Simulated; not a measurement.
**What other settings do to the phonons of CaH2PbI2 (built on the sites of a database entry of CaHI)**

Which inputs matter for the phonons of CaH2PbI2 (built on the sites of a database entry of CaHI), and which break the run?

Calculated with an electronic-structure code; DFT PBEsol, scalar-relativistic, plane waves, norm-conserving pseudopotentials.

This is a report of a sequence of runs, with most program output left out.

The structure was built from a prototype and need not be the compound's stable phase.

In doubt: the program warns that the response may not be converged on this k-mesh (step 2), which bears on the force constants and all frequencies.

## 1. Starting point

The structure is tetragonal, space group P4mm (No. 99). The conventional cell has a = 4.077 Å, b = 4.077 Å, c = 8.587 Å, α = 90.00°, β = 90.00°, γ = 90.00°. Nearest to Pb lie 4 H at 2.37 Å and 4 I at 3.30 Å. Nearest to Ca lie 4 H at 2.35 Å and 5 I at 3.25 to 3.99 Å and 4 Pb at 3.74 Å. H has 2 Ca at 2.35 Å and 2 Pb at 2.37 Å nearest. I has 4 Ca at 3.25 Å nearest. Nearest to I lie 4 Pb at 3.30 Å and 4 H at 3.48 Å and 1 Ca at 3.99 Å. Farther neighbours and most contacts between anions are not listed.

## 2. Zone-centre response

The cell comes from relaxations at this level that are not shown. The zone centre comes first: it holds the modes that light can see, as far as symmetry allows. The response to a homogeneous field gives the Born charges and the dielectric tensor.

Input file input.yaml:

```yaml
crystal:
  lattice:
    - [4.0768725611, 0.0, 0.0]
    - [0.0, 4.0768725611, 0.0]
    - [0.0, 0.0, 8.5871649893]
  atoms:
    - { symbol: Pb, position: [0.0, 0.5, 0.1371599313] }
    - { symbol: Ca, position: [0.5, 0.0, 0.8601948302] }
    - { symbol: H, position: [0.0, 0.0, -0.0040156569] }
    - { symbol: H, position: [0.5, 0.5, -0.0040156569] }
    - { symbol: I, position: [0.0, 0.5, 0.6855577757] }
    - { symbol: I, position: [0.5, 0.0, 0.3251187765] }
kpoints:
  mp_grid: { grid: [6, 6, 4] }
hamiltonian:
  xc: pbesol
  pseudopotentials: { kind: nc }
scf:
  occupations: { method: fixed }
output:
  eigenvalues: true
phonons:
  method: dfpt
  dielectric: true
  rigid_motions: translations
```

Command:

```sh
$ dft run input.yaml --threads 8 --pin off --max-ram 14336MiB --backend cpu --events-out ev --progress --plain --runs-dir out
```

The job ended after 3.1 min (8 threads of Arm Neoverse V2, shared host; peak memory 4.7 GiB; 24 min of CPU time).

Numbers from this step:

| Quantity | Value |
| --- | --- |
| gap on the k-mesh | 1.155 eV |
| volume per atom | 23.79 Å³ |
| sum-rule residual before enforcement | 2.00e-4 eV/Å² |
| miss of the charge sum rule | 0.01069 e |
| estimated error of the dielectric tensor | 0.03678 |
| estimated error of the Born charges | 0.02856 e |
| point group | 4mm |
| highest optical mode at the zone centre (no LO-TO term) | 852.7 cm⁻¹ |
| lowest optical zone-centre mode | 35.04 cm⁻¹ |
| mean high-frequency dielectric constant | 7.160 |
| largest Born charge (third of the trace) | 3.766 e |
| mean static dielectric constant | 53.64 |
| top of the zone-centre spectrum with the field | 909.7 cm⁻¹ |

Without the LO-TO term. Patterns of degenerate modes are one choice out of their space. The modes at Γ (shares of kinetic energy by element, %):

```tsv
mode	frequency (cm⁻¹)	symmetry	Pb %	Ca %	H %	I %
1	0.0	acoustic	41	8	0	50
2	0.0	acoustic	41	8	0	50
3	0.0	acoustic	41	8	0	50
4	35.0	E	56	2	0	42
5	35.0	E	56	2	0	42
6	61.0	E	1	1	0	97
7	61.0	E	1	1	0	97
8	63.8	A1	12	8	0	79
9	88.0	A1	41	3	0	55
10	135.3	E	1	88	1	10
11	135.3	E	1	88	1	10
12	156.0	A1	5	80	0	15
13	625.4	E	0	1	99	0
14	625.4	E	0	1	99	0
15	777.3	B1	0	0	100	0
16	799.3	E	0	1	99	0
17	799.3	E	0	1	99	0
18	852.7	A1	0	1	99	0
```

Displacements in mode 4 (35.0 cm⁻¹), the largest set to 1:
```
Pb1  0.00  1.00  0.00
Ca2  0.00 -0.39  0.00
H3   0.00 -0.92  0.00
H4   0.00 -0.11  0.00
I5   0.00 -0.96  0.00
I6   0.00 -0.54  0.00
```

Displacements in mode 11 (135.3 cm⁻¹), the largest set to 1:
```
Pb1  0.00 -0.05  0.00
Ca2  0.00  1.00  0.00
H3   0.00  0.29  0.00
H4   0.00  0.58  0.00
I5   0.00 -0.18  0.00
I6   0.00 -0.06  0.00
```

Before it was imposed, the acoustic sum rule was missed by 2.0e-4 eV/Å² and the charge sum rule by 0.011 e. Small misses are needed for a sound result but don't prove that mesh and cutoff are converged. The lowest optical mode is real, 35.0 cm⁻¹.

The log warns of the k mesh: “the force constants stand on the 6×6×4 k-mesh, whose period is 9.42 times the interband length at k = (0.0000, -0.5000, -0.5000), direct gap 2.896 eV, under 14: take them and everything formed from them as unconverged”.

## 3. Response at finite wavevector

The mesh has a single point along some directions, so zone-edge points there are not solved. Linear response on a 2×2×1 q mesh gives force constants as far as a supercell of that size would, and the tensors from the zone-centre run are typed in so that the long-range dipole term is interpolated apart.

input.yaml, the sections that differ from step 2:

```yaml
phonons:
  method: dfpt
  qmesh: [2, 2, 1]
  temperatures: { t_max: 1000, t_step: 50 }
  qpath:
    path:
      - [[0.0, 0.0, 0.0], [0.0, 0.5, 0.0], [0.5, 0.5, 0.0], [0.0, 0.0, 0.0], [0.0, 0.0, 0.5], [0.0, 0.5, 0.5], [0.5, 0.5, 0.5], [0.0, 0.0, 0.5]]
      - [[0.0, 0.5, 0.0], [0.0, 0.5, 0.5]]
      - [[0.5, 0.5, 0.0], [0.5, 0.5, 0.5]]
    npoints: 10
  non_analytic_term:
    high_frequency_dielectric_tensor: [[7.9746, 0.0, 0.0], [0.0, 7.9746, 0.0], [0.0, 0.0, 5.5297]]
    born_effective_charges:
      - { species: Pb, tensor: [[4.7206, 0.0, 0.0], [0.0, 4.7206, 0.0], [0.0, 0.0, 1.8557]] }
      - { species: Ca, tensor: [[2.3034, 0.0, 0.0], [0.0, 2.3034, 0.0], [0.0, 0.0, 2.0358]] }
      - { species: H, tensor: [[-0.9243, 0.0, 0.0], [0.0, -2.1565, 0.0], [0.0, 0.0, -0.883]] }
      - { species: H, tensor: [[-2.1565, 0.0, 0.0], [0.0, -0.9243, 0.0], [0.0, 0.0, -0.883]] }
      - { species: I, tensor: [[-1.5011, 0.0, 0.0], [0.0, -1.5011, 0.0], [0.0, 0.0, -1.0136]] }
      - { species: I, tensor: [[-2.4422, 0.0, 0.0], [0.0, -2.4422, 0.0], [0.0, 0.0, -1.1119]] }
    source: "zone-centre run at this cell"
# crystal, kpoints, hamiltonian, scf, output: as in step 2
```

Elapsed: 6.2 min, on 8 threads; peak memory 2.4 GiB; 48 min of CPU time.

Numbers from this step:

| Quantity | Value |
| --- | --- |
| sum-rule residual before enforcement | 7.23e-5 eV/Å² |
| lowest mode on the q mesh (acoustic modes at Γ apart) | 35.04 cm⁻¹ |
| highest frequency at a solved wavevector (no LO-TO term at Γ) | 913.3 cm⁻¹ |

Frequencies (cm⁻¹) solved at each irreducible wavevector; negative means imaginary. Frequencies by wavevector, by row:

```tsv
q in reciprocal lattice units	star	mode 1	mode 2	mode 3	mode 4	mode 16	mode 17	mode 18
0 0 0	1	0	0	0	35	799.3	799.3	852.7
0 -0.5 0	2	37.2	39.6	40.8	54.3	777.1	783.2	843.9
-0.5 -0.5 0	1	54.4	64	64	66.3	730.6	803.8	913.3
```

Symmetry leaves 3 wavevectors to solve. The lowest mode among them, the acoustic zeros apart, lies at Γ and is real, 35.0 cm⁻¹.

## 4. Test: Fermi-Dirac smearing 0.025 eV

The change under test: Fermi-Dirac smearing 0.025 eV. Smearing changes how the states near the Fermi level or the gap screen a displacement. Against the base run the input also has no typed dielectric and Born tensors.

input.yaml, the sections that differ from step 3:

```yaml
scf:
  occupations: { method: fermi_dirac, width: 0.025 }
phonons:
  method: dfpt
  qmesh: [2, 2, 1]
  temperatures: { t_max: 1000, t_step: 50 }
  qpath:
    path:
      - [[0.0, 0.0, 0.0], [0.0, 0.5, 0.0], [0.5, 0.5, 0.0], [0.0, 0.0, 0.0], [0.0, 0.0, 0.5], [0.0, 0.5, 0.5], [0.5, 0.5, 0.5], [0.0, 0.0, 0.5]]
      - [[0.0, 0.5, 0.0], [0.0, 0.5, 0.5]]
      - [[0.5, 0.5, 0.0], [0.5, 0.5, 0.5]]
    npoints: 10
# crystal, kpoints, hamiltonian, output: as in step 3
```

Elapsed: 7.2 min, on 8 threads; peak memory 3.9 GiB; 55 min of CPU time.

This step gave:

```
sum-rule residual before enforcement     : 7.60e-5 eV/Å²
estimated error of the dielectric tensor : 0.03677
estimated error of the Born charges      : 0.02857 e
```

Frequencies (cm⁻¹) solved at each irreducible wavevector; negative means imaginary. Frequencies by wavevector, by row:

```tsv
q in reciprocal lattice units	star	mode 1	mode 2	mode 3	mode 4	mode 16	mode 17	mode 18
0 0 0	1	0	0	0	35	799.3	799.3	852.7
0 -0.5 0	2	37.2	39.6	40.8	54.3	777.1	783.2	843.9
-0.5 -0.5 0	1	54.4	64	64	66.3	730.6	803.8	913.3
```

Without the LO-TO term. Patterns of degenerate modes are one choice out of their space. The modes at Γ (shares of kinetic energy by element, %):

(Unchanged from step 2.)

With Fermi-Dirac smearing 0.025 eV the modes on the same q mesh, paired by rank, move by less than 0.1 cm⁻¹. The gap is many times the width, so the smearing changes the occupations by next to nothing.

## 5. Outcome

| Property | Result |
| --- | --- |
| highest optical mode at the zone centre (no LO-TO term), base | 853 cm⁻¹ |
| lowest optical zone-centre mode, base | 35.0 cm⁻¹ |
| highest optical mode at the zone centre (no LO-TO term), Fermi-Dirac smearing 0.025 eV | 853 cm⁻¹ |
| lowest optical zone-centre mode, Fermi-Dirac smearing 0.025 eV | 35.0 cm⁻¹ |

**Reading.** With Fermi-Dirac smearing 0.025 eV the modes on the same q mesh, paired by rank, move by less than 0.1 cm⁻¹. The gap is many times the width, so the smearing changes the occupations by next to nothing. With the field response the log warns that the k mesh is coarse for the force constants too, so the frequencies may not be converged. The q mesh is too sparse to interpolate, so only the solved wavevectors are given. The program warns that the interpolation holds no quadrupole term, so branches close to Γ can be off in this crystal. Spin-orbit coupling is left out, which can matter for the heavy elements here. The starting cell was built on a prototype and not taken from a measurement, so the phase need not exist. These are harmonic frequencies at zero temperature: anharmonic shifts, linewidths and thermal expansion are left out.

[Logs are printed without paths, hosts, clocks, repeated set-up lines and the standing remarks that a program may print on its own settings, such as how far it seeks lower states.]

[Hosts, paths, dates, database ids (printed as entryN), source tags and the programs' standing remarks are cut or masked in the printed files.]
